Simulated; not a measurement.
# CaSe/CaS: short-period superlattices, part 2 of 5

Wanted: band edges and complex bands along the stacking of CaSe/CaS. The crystals are CaSe rock salt(001) and CaS rock salt(001), on a common net of side 4.126 Å (-2.1 % and +2.2 % against typed lattice constants near PBE's). Layer spacings come from each crystal relaxed along the normal on that net, and the joins take the mean spacing. The stacks are then relaxed. The first steps treat the bulk crystals alone. PBEsol has lattice constants of its own, so the true strain differs.

PBEsol DFT, plane waves, PAW files (the session's first sound run).

So far, gap on path (eV): step 3 (the bulk crystal and its band edges, strain -0.021, crystal …) 1.85.

## 4. Relaxing along the normal, strain 0.0219, crystal CaS rock salt(001)

System of this step: CaS. The structure is tetragonal, space group I4/mmm (No. 139). The conventional cell has a = 4.126 Å, b = 4.126 Å, c = 5.622 Å, α = 90.00°, β = 90.00°, γ = 90.00°. Nearest to S lie 6 Ca at 2.81 to 2.92 Å. Nearest to Ca lie 6 S at 2.81 to 2.92 Å. Farther neighbours and most contacts between anions are not listed.

The crystal is held to the common net and relaxed along the normal.

File input.yaml:

```yaml
crystal:
  lattice:
    - [4.126, 0.0, 0.0]
    - [0.0, 4.126, 0.0]
    - [0.0, 0.0, 5.6224683892]
  atoms:
    - { symbol: S, position: [0.0, 0.0, 0.0] }
    - { symbol: Ca, position: [0.5, 0.5, 0.0] }
    - { symbol: S, position: [0.5, 0.5, 0.5] }
    - { symbol: Ca, position: [0.0, 0.0, 0.5] }
kpoints:
  mp_grid: { grid: [6, 6, 4] }
scf:
  occupations: { method: fixed }
  max_iter: 120
hamiltonian:
  xc: pbesol
output: {}
relax:
  f_tol: 0.01
  max_steps: 40
  cell: { fix: [a, b, angles] }
```

Command:

```bash
$ dft run input.yaml --threads 8 --pin off --max-ram 20480MiB --backend cpu --events-out ev --progress --plain --runs-dir out
```

Numbers of over 12 decimals in the logs are rounded to 6 here.

Log:

```text
[...]
Crystal: 4 atoms, lattice volume = 95.716 Å³
Basis set: ecut = 420 eV, 1883 PW (Γ), exchange–correlation on 60×60×80 points (8 copies of the dense FFT grid, shifted against one another)
Bands: 20, of which v1, the nominal top of the filled ones, is band 16 counted from 1 (15 counted from 0)
Symmetry: 32 space group operations
[...]
k-points: 30 of 144
[...]
SCF iter   1: F=—  HF=-5366.015534 eV  |F-HF|=—  |Δ(HF+E_count)|=         —  Δρ=4.18e-3  dr2=2.83e-2  ethr=1.77e-3  ⟨swp⟩=4.6  Hψ=2610  notcnv=0  defer=45
[...]
SCF iter   7: F=-5366.007185 eV  HF=-5366.007185 eV  |F-HF|=1.44e-9  |Δ(HF+E_count)|=   1.34e-8  Δρ=1.42e-6  dr2=3.52e-9  ethr=3.13e-10  ⟨swp⟩=4.0  Hψ=1873  notcnv=0
SCF 1 converged in 7 iterations: F = -5366.007185 eV  dr2 = 3.52e-9
[...]
relax step   1: F+E_penalty+E_count = -5366.00718482 eV  Δ(F+E_penalty+E_count) = +0.000e0 eV  max|allowed force component| = 5.473e-30 eV/Å  Δτ_max = 0.0000 Å  P = -3.481 GPa  Ω = 95.716 Å³  fix = [a, b, alpha, beta, gamma]  reactions: a -4.554, b -4.554 GPa  (7 SCF iters, dr2 threshold 1.00e-7 eV, accepted)
Crystal: 4 atoms, lattice volume = 94.662 Å³
Basis set: ecut = 420 eV, 1851 PW (Γ), exchange–correlation on 60×60×80 points (8 copies of the dense FFT grid, shifted against one another)
[...]
SCF iter   5: F=-5366.010990 eV  HF=-5366.010990 eV  |F-HF|=1.89e-8  |Δ(HF+E_count)|=   3.98e-7  Δρ=4.46e-6  dr2=1.93e-8  ethr=1.25e-9  ⟨swp⟩=4.0  Hψ=1922  notcnv=0
SCF 2 converged in 5 iterations: F = -5366.010990 eV  dr2 = 1.93e-8
relax step   2: F+E_penalty+E_count = -5366.01098968 eV  Δ(F+E_penalty+E_count) = -3.805e-3 eV  max|allowed force component| = 1.785e-29 eV/Å  Δτ_max = 0.0000 Å  P = -2.824 GPa  Ω = 94.662 Å³  energy of the carried Pulay correction = +1.023e-5 eV  fix = [a, b, alpha, beta, gamma]  reactions: a -4.345, b -4.345 GPa  (5 SCF iters, dr2 threshold 4.00e-7 eV, accepted)
Crystal: 4 atoms, lattice volume = 94.810 Å³
[...]
SCF iter   4: F=-5366.011082 eV  HF=-5366.011082 eV  |F-HF|=4.26e-9  |Δ(HF+E_count)|=   1.68e-8  Δρ=4.15e-6  dr2=1.51e-8  ethr=3.68e-10  ⟨swp⟩=4.0  Hψ=2050  notcnv=0
SCF 3 converged in 4 iterations: F = -5366.011082 eV  dr2 = 1.51e-8
relax step   3: F+E_penalty+E_count = -5366.01108178 eV  Δ(F+E_penalty+E_count) = -9.210e-5 eV  max|allowed force component| = 7.593e-30 eV/Å  Δτ_max = 0.0000 Å  P = -2.921 GPa  Ω = 94.810 Å³  energy of the carried Pulay correction = +8.791e-6 eV  fix = [a, b, alpha, beta, gamma]  reactions: a -4.375, b -4.375 GPa  (4 SCF iters, dr2 threshold 1.18e-7 eV, accepted)
[...]
SCF iter   1: F=—  HF=-5366.010970 eV  |F-HF|=—  |Δ(HF+E_count)|=         —  Δρ=5.06e-6  dr2=1.75e-8  ethr=2.74e-7  ⟨swp⟩=3.2  Hψ=4213  notcnv=0  defer=56
eigensolver tolerance schedule: the retry pair's looser diagonalisation over-reported the residual by 5007.79 of it (diagonalisation noise at 0.80 of the residual, at the tolerance the schedule requests for it); recorded, not acted on — ethr = c·dr2/N_el stays at c = 1.0e-1
[...]
SCF iter   2: F=—  HF=-5366.011074 eV  |F-HF|=—  |Δ(HF+E_count)|=   1.04e-4  Δρ=2.93e-6  dr2=5.51e-9  ethr=5.48e-11  ⟨swp⟩=2.6  Hψ=1139  notcnv=0  defer=50
[...]
SCF iter   5: F=-5366.011074 eV  HF=-5366.011074 eV  |F-HF|=0.00e0  |Δ(HF+E_count)|=  1.05e-10  Δρ=3.26e-8  dr2=1.10e-12  ethr=1.00e-12  ⟨swp⟩=4.1  Hψ=2084  notcnv=0
SCF 4 converged in 5 iterations: F = -5366.011074 eV  dr2 = 1.10e-12
relax step   4: F+E_penalty+E_count = -5366.01107430 eV  Δ(F+E_penalty+E_count) = +7.483e-6 eV  max|allowed force component| = 1.038e-29 eV/Å  Δτ_max = 0.0000 Å  P = -2.921 GPa  Ω = 94.810 Å³  fix = [a, b, alpha, beta, gamma]  reactions: a -4.375, b -4.375 GPa  stress off target by 1.34e-2 GPa on what of the cell is left free  SCF on the basis re-selected at this cell (its energy is not comparable with the rows above)  (5 SCF iters)
[...]
SCF converged after 5 iterations
Free energy (F): -5366.011074 eV
[...]
Internal energy: -5366.011074 eV  (E = F + TS)
E sigma→0 (E₀):  -5366.011074 eV
Fermi energy:    5.635602 eV
[...]
--- Stress (GPa, compression-positive) ---
       -4.374773      -0.000000       0.000000
       -0.000000      -4.374773       0.000000
        0.000000       0.000000      -0.013376
  P = ⅓ Tr σ = -2.9210 GPa (-29.210 kbar)
--- Relaxed structure (3 steps of the walk, 3 accepted, 1 SCFs on fresh bases) ---
[...]
cell:  # Å, volume = 94.8097 Å³
    - [4.126, 0, 0.0]
    - [0, 4.126, 0.0]
    - [0.0, 0.0, 5.569218]
  atoms:
    - { symbol: S, position: [0, 0, 0.0] }
    - { symbol: Ca, position: [0.5, 0.5, 0.0] }
    - { symbol: S, position: [0.5, 0.5, 0.5] }
    - { symbol: Ca, position: [0, 0, 0.5] }
```

Run time: 1.7 s. Hardware: 8 threads of Intel Xeon Platinum 8375C at 2.90GHz (Ice Lake), shared host; peak memory 0.49 GiB.

The steps of the relaxation:

| step | energy less that of the first step (eV) | largest force component (eV/Å) | pressure (GPa) | volume (Å³) |
| --- | --- | --- | --- | --- |
| 1 | 0.0000 | 0.0000 | -3.48 | 95.72 |
| 2 | -0.0038 | 0.0000 | -2.82 | 94.66 |
| 3 | -0.0039 | 0.0000 | -2.92 | 94.81 |
| 4* | -0.0039 | 0.0000 | -2.92 | 94.81 |

Relaxation steps marked * repeat the geometry before them on a plane-wave basis chosen anew for their cell, so energy and pressure can jump there.

Forces are held to the 32 operations that the run works with; a distortion that breaks them can't arise in this run.

| conventional cell, symmetrised | before | after | change |
| --- | --- | --- | --- |
| a (Å) | 4.126 | 4.126 | +0.0 % |
| b (Å) | 4.126 | 4.126 | +0.0 % |
| c (Å) | 5.622 | 5.569 | -0.9 % |
| volume (Å³/atom) | 23.93 | 23.70 | -0.9 % |

Final coordinates:

```xyz
4
Lattice="4.1260 0.0000 0.0000 0.0000 4.1260 0.0000 0.0000 0.0000 5.5692" Properties=species:S:1:pos:R:3 pbc="T T T"
S     0.0000    0.0000    0.0000
Ca    2.0630    2.0630    0.0000
S     2.0630    2.0630    2.7846
Ca    0.0000    0.0000    2.7846
```

This step gave:

| Item | Value |
| --- | --- |
| free energy | -5366.0111 eV |
| Fermi energy | 5.636 eV |
| pressure | -2.921 GPa |

## 5. The bulk crystal and its band edges, strain 0.0219, crystal CaS rock salt(001)

The band edges of the next crystal.

Edit input.yaml of step 4 so:

```diff
@@ -4,3 +4,3 @@
     - [0.0, 4.126, 0.0]
-    - [0.0, 0.0, 5.6224683892]
+    - [0.0, 0.0, 5.5692183349]
   atoms:
@@ -12,2 +12,3 @@
   mp_grid: { grid: [6, 6, 4] }
+  band_path: { path: [VBM, CBM], npoints: 24 }
 scf:
@@ -17,6 +18,7 @@
   xc: pbesol
-output: {}
-relax:
-  f_tol: 0.01
-  max_steps: 40
-  cell: { fix: [a, b, angles] }
+output:
+  eigenvalues: true
+checkpoint:
+  write: CaS.run
+  compress: false
+  write_wavefunctions: false
```

Log:

```text
[...]
Crystal: 4 atoms, lattice volume = 94.810 Å³
Basis set: ecut = 420 eV, 1851 PW (Γ)
Bands: 20, of which v1, the nominal top of the filled ones, is band 16 counted from 1 (15 counted from 0)
Symmetry: 32 space group operations
[...]
k-points: 30 of 144
[...]
SCF iter   1: F=—  HF=-5366.019452 eV  |F-HF|=—  |Δ(HF+E_count)|=         —  Δρ=4.17e-3  dr2=2.76e-2  ethr=1.77e-3  ⟨swp⟩=4.6  Hψ=2608  notcnv=0  defer=47
[...]
SCF iter   7: F=-5366.011107 eV  HF=-5366.011107 eV  |F-HF|=2.27e-9  |Δ(HF+E_count)|=   1.44e-8  Δρ=1.70e-6  dr2=5.13e-9  ethr=3.13e-10  ⟨swp⟩=7.7  Hψ=2837  notcnv=0
SCF 1 converged in 7 iterations: F = -5366.011107 eV  dr2 = 5.13e-9
[...]
SCF converged after 7 iterations
Free energy (F): -5366.011107 eV
[...]
Internal energy: -5366.011107 eV  (E = F + TS)
E sigma→0 (E₀):  -5366.011107 eV
Fermi energy:    5.635601 eV
[...]
--- Band table (eV; the first three rows and the last of 30) ---
  k-point 0: bands = [... 12 lower, 4.7148, 5.6096, 5.6096, 5.6356, 7.8972, 9.3192, 9.6065, 9.6065]
  k-point 1: bands = [... 12 lower, 4.7780, 4.7780, 5.3732, 5.3732, 8.1170, 9.5154, 9.6771, 10.2377]
  k-point 2: bands = [... 12 lower, 5.0001, 5.0001, 5.0001, 5.0001, 8.7269, 8.7269, 10.3605, 10.3605]
  k-point 29: bands = [... 12 lower, 3.8219, 3.8219, 3.9628, 3.9628, 10.5759, 10.5759, 10.5759, 10.5759]
```

Elapsed: 1.5 s, on 8 threads; peak memory 0.47 GiB.

Numbers from this step:

```yaml
gap_on_the_k_mesh: 2.262 eV
gap_on_path: 2.262 eV, by band count; negative where bands overlap
edge_places_on_path: 0, 0 1/A along the path
```

Levels at VBM (eV): -2.17, -0.92, -0.92, -0.03, -0.03, 0.00, 2.26, 3.68, 3.97, 3.97.

The searched edges give 2.26 eV, as on the mesh.

## 6. Relaxing the interfaces, stack CaSe 2 / CaS 2, atomic layers of each crystal 2×2

System of this step: CaSe (2) / CaS (2). The cell holds 8 atoms: 2 Se, 4 Ca and 2 S. Its edges and angles: a = 4.126 Å, b = 4.126 Å, c = 11.448 Å, α = 90.0°, β = 90.0°, γ = 90.0°. Regions: 0: CaSe, 4 atoms (2 Se and 2 Ca); 1: CaS, 4 atoms (2 S and 2 Ca). The structure's axis is c.

The stack is relaxed at a fixed cell, since the spacings at the joins were only estimated. The total length stays as laid.

File input.yaml:

```yaml
crystal:
  lattice:
    - [4.126, 0.0, 0.0]
    - [0.0, 4.126, 0.0]
    - [0.0, 0.0, 11.4482902618]
  atoms:
    - { symbol: Se, position: [0.0, 0.0, 0.0] }
    - { symbol: Ca, position: [0.5, 0.5, 0.0] }
    - { symbol: Se, position: [0.5, 0.5, 0.2567663726] }
    - { symbol: Ca, position: [0.0, 0.0, 0.2567663726] }
    - { symbol: S, position: [0.0, 0.0, 0.5067663726] }
    - { symbol: Ca, position: [0.5, 0.5, 0.5067663726] }
    - { symbol: S, position: [0.5, 0.5, 0.75] }
    - { symbol: Ca, position: [0.0, 0.0, 0.75] }
kpoints:
  mp_grid: { grid: [6, 6, 2] }
scf:
  occupations: { method: fixed }
  max_iter: 120
hamiltonian:
  xc: pbesol
output:
  eigenvalues: false
  forces: true
relax:
  f_tol: 0.02
  max_steps: 40
```

Log:

```text
settings of this run that can trade accuracy for cost: output.eigenvalues: false. Do not mix this run's numbers with those of runs without the same settings; the input reference describes each key
[...]
Crystal: 8 atoms, lattice volume = 194.894 Å³
Basis set: ecut = 420 eV, 3815 PW (Γ), exchange–correlation on 60×60×160 points (8 copies of the dense FFT grid, shifted against one another)
Bands: 51, of which v1, the nominal top of the filled ones, is band 42 counted from 1 (41 counted from 0)
Symmetry: 16 space group operations
[...]
k-points: 20 of 72
[...]
SCF iter   1: F=—  HF=-19810.070102 eV  |F-HF|=—  |Δ(HF+E_count)|=         —  Δρ=3.67e-3  dr2=4.45e-2  ethr=1.77e-3  ⟨swp⟩=5.1  Hψ=3797  notcnv=0  defer=128
[...]
SCF iter   6: F=-19810.056826 eV  HF=-19810.056825 eV  |F-HF|=1.79e-7  |Δ(HF+E_count)|=   2.44e-6  Δρ=1.20e-5  dr2=2.56e-7  ethr=3.84e-9  ⟨swp⟩=1.0  Hψ=2839  notcnv=0
SCF 1 converged in 6 iterations: F = -19810.056826 eV  dr2 = 2.56e-7
[...]
relax step   1: F+E_penalty+E_count = -19810.05682560 eV  Δ(F+E_penalty+E_count) = +0.000e0 eV  max|allowed force component| = 2.241e-1 eV/Å  Δτ_max = 0.0000 Å  (6 SCF iters, dr2 threshold 1.00e-5 eV, accepted)
[...]
SCF iter   6: F=-19810.038942 eV  HF=-19810.038942 eV  |F-HF|=1.47e-7  |Δ(HF+E_count)|=   5.44e-7  Δρ=1.71e-5  dr2=7.85e-7  ethr=3.74e-9  ⟨swp⟩=4.0  Hψ=3137  notcnv=0
SCF 2 converged in 6 iterations: F = -19810.038942 eV  dr2 = 7.85e-7
relax step   2: F+E_penalty+E_count = -19810.03894189 eV  Δ(F+E_penalty+E_count) = +1.788e-2 eV  max|allowed force component| = 3.338e-1 eV/Å  Δτ_max = 0.0590 Å  (6 SCF iters, dr2 threshold 3.14e-6 eV, rejected (line search))
SCF iter   1: F=—  HF=-19810.081146 eV  |F-HF|=—  |Δ(HF+E_count)|=         —  Δρ=3.03e-3  dr2=2.65e-2  ethr=4.18e-4  ⟨swp⟩=4.8  Hψ=1983  notcnv=0  defer=76
[...]
SCF iter   7: F=-19810.073501 eV  HF=-19810.073501 eV  |F-HF|=4.45e-9  |Δ(HF+E_count)|=   2.33e-8  Δρ=3.52e-6  dr2=2.72e-8  ethr=1.19e-10  ⟨swp⟩=4.1  Hψ=3352  notcnv=0
SCF 3 converged in 7 iterations: F = -19810.073501 eV  dr2 = 2.72e-8
relax step   3: F+E_penalty+E_count = -19810.07350059 eV  Δ(F+E_penalty+E_count) = -1.667e-2 eV  max|allowed force component| = 3.048e-2 eV/Å  Δτ_max = 0.0292 Å  (7 SCF iters, accepted)
SCF iter   1: F=—  HF=-19810.073922 eV  |F-HF|=—  |Δ(HF+E_count)|=         —  Δρ=5.02e-4  dr2=1.17e-3  ethr=5.72e-6  ⟨swp⟩=4.1  Hψ=1849  notcnv=0  defer=77
[...]
SCF iter   5: F=-19810.073668 eV  HF=-19810.073668 eV  |F-HF|=3.89e-10  |Δ(HF+E_count)|=   5.62e-9  Δρ=1.87e-6  dr2=8.41e-9  ethr=1.19e-10  ⟨swp⟩=4.0  Hψ=2960  notcnv=0
SCF 4 converged in 5 iterations: F = -19810.073668 eV  dr2 = 8.41e-9
relax step   4: F+E_penalty+E_count = -19810.07366797 eV  Δ(F+E_penalty+E_count) = -1.674e-4 eV  max|allowed force component| = 1.104e-2 eV/Å  Δτ_max = 0.0070 Å  (5 SCF iters, accepted)
SCF converged after 5 iterations
Free energy (F): -19810.073668 eV
[...]
Internal energy: -19810.073668 eV  (E = F + TS)
E sigma→0 (E₀):  -19810.073668 eV
Fermi energy:    6.580214 eV
[...]
--- Forces (eV/Å), atoms counted from 1 ---
  atom   1  Se     0.00000000     0.00000000    -0.00195413
  atom   2  Ca     0.00000000     0.00000000    -0.01067615
  atom   3  Se     0.00000000     0.00000000     0.00195413
  atom   4  Ca     0.00000000     0.00000000     0.01067615
  atom   5  S      0.00000000     0.00000000     0.00223115
  atom   6  Ca     0.00000000     0.00000000    -0.01104038
  atom   7  S      0.00000000     0.00000000    -0.00223115
  atom   8  Ca     0.00000000     0.00000000     0.01104038
  max |Σ_I F_I| component: 0.00e0 eV/Å
--- Relaxed structure (4 steps of the walk, 3 accepted, 0 SCFs on fresh bases) ---
  F+E_penalty+E_count = -19810.07366797 eV   max|allowed force component| = 1.104e-2 eV/Å
  atoms:
    - { symbol: Se, position: [0, 0, 0.00172233] }
    - { symbol: Ca, position: [0.5, 0.5, -0.00237761] }
    - { symbol: Se, position: [0.5, 0.5, 0.255044] }
    - { symbol: Ca, position: [0, 0, 0.259144] }
    - { symbol: S, position: [0, 0, 0.505489] }
    - { symbol: Ca, position: [0.5, 0.5, 0.508740] }
    - { symbol: S, position: [0.5, 0.5, 0.751278] }
    - { symbol: Ca, position: [0, 0, 0.748026] }
[...]
```

Run time: 5.1 s. Hardware: 8 threads; peak memory 0.86 GiB.

Relaxation path:

| step | energy less that of the first step (eV) | largest force component (eV/Å) |
| --- | --- | --- |
| 1 | 0.0000 | 0.2241 |
| 2 | 0.0179 | 0.3338 |
| 3 | -0.0167 | 0.0305 |
| 4 | -0.0168 | 0.0110 |

Relaxation step 2 was tried and not accepted.

The run keeps the 16 symmetry operations that it works with, so distortions that break them were not tested.

The atoms that moved most (Å):

| atom | dx | dy | dz | length |
| --- | --- | --- | --- | --- |
| Ca4 | 0.000 | 0.000 | 0.027 | 0.027 |
| Ca2 | 0.000 | 0.000 | -0.027 | 0.027 |
| Ca8 | 0.000 | 0.000 | -0.023 | 0.023 |
| Ca6 | 0.000 | 0.000 | 0.023 | 0.023 |
| Se1 | 0.000 | 0.000 | 0.020 | 0.020 |
| Se3 | 0.000 | 0.000 | -0.020 | 0.020 |
| S5 | 0.000 | 0.000 | -0.015 | 0.015 |
| S7 | 0.000 | 0.000 | 0.015 | 0.015 |

Numbers from this step:

- free energy: -19810.0737 eV
- Fermi energy: 6.580 eV

The largest force component on a free atom ends at 0.011 eV/Å.

(Continued in part 3 of 5.)

[Logs are printed without paths, hosts, clocks, repeated set-up lines and the standing remarks that a program may print on its own settings, such as how far it seeks lower states.]

[Hosts, paths, dates, database ids (printed as entryN), source tags and the programs' standing remarks are cut or masked in the printed files.]
